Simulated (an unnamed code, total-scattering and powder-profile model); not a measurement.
# Cell from a noisy scan: Sc3VN

Simulated profile: kinematic lines, pseudo-Voigt shape with a Gaussian part from the instrument and a Lorentzian part 0.9λ/(D cos θ) + 4ε tan θ from the sample; no absorption or asymmetry.

Set-up: Cu Kα1 X-rays, λ = 1.5406 Å; 10° to 100° in steps of 0.02°; instrument width H² = U tan²θ + V tan θ + W with U = 0.0162, V = -0.0059, W = 0.00842 deg²; strongest peak 10000 counts, Poisson noise, background 1 % of it at low angle. The phase is pure Sc3VN. The structure is made up (other elements in a known structure type) and was relaxed with DFT (PBEsol) in that symmetry; it need not be stable. Peaks picked from the smoothed scan:

```tsv
2θ (°)	height	FWHM (°)
20.197	1.3	0.097
28.703	3.8	0.100
35.352	100.0	0.102
41.049	60.9	0.106
50.848	0.9	0.123
59.449	29.2	0.119
71.099	22.4	0.130
74.788	7.3	0.140
89.053	2.9	0.158
99.661	6.0	0.182
```

Picked widths are read at half the prominence, so those of peaks with close neighbours or at the end of the range are artefacts.

Q: What cell do the peaks give, and how far can it be trusted?

On cubic axes (1/d² = (h² + k² + l²)/a²) the peaks free of neighbours at other d are 28.703° = 110, 35.352° = 111, 41.049° = 200, 59.449° = 220, 71.099° = 311, 74.788° = 222, 89.053° = 400, 99.661° = 331. Least squares on the picked positions gives a = 4.3940 Å, r.m.s. 0.0027° in 2θ. The other picked peaks are weak, overlap or lie at the end of the range, and are left out of the fit.

The simulation used a = 4.3942 Å in Pm-3m, with microstrain 0.0002; 12 lines above 0.2 % of the strongest lie in the range and 10 maxima were picked. The fitted edges miss the true ones by up to 0.0001 Å.

In the true structure no condition holds for general hkl: the lattice is primitive. The space group sets no further condition on zones or rows. Absences alone leave P23, Pm-3, P432, P-43m and Pm-3m; intensities must choose among them.

Run time: 10 s on 4 threads of Arm Neoverse V1, shared host (unnamed code, cell relaxation, PBEsol, spin-polarised, Sc3VN, 5 atoms, k-mesh 6×6×6, cutoff 420 eV).

[Logs are printed without paths, hosts, clocks, repeated set-up lines and the standing remarks that a program may print on its own settings, such as how far it seeks lower states.]

[A formula made up here can match a known compound.]
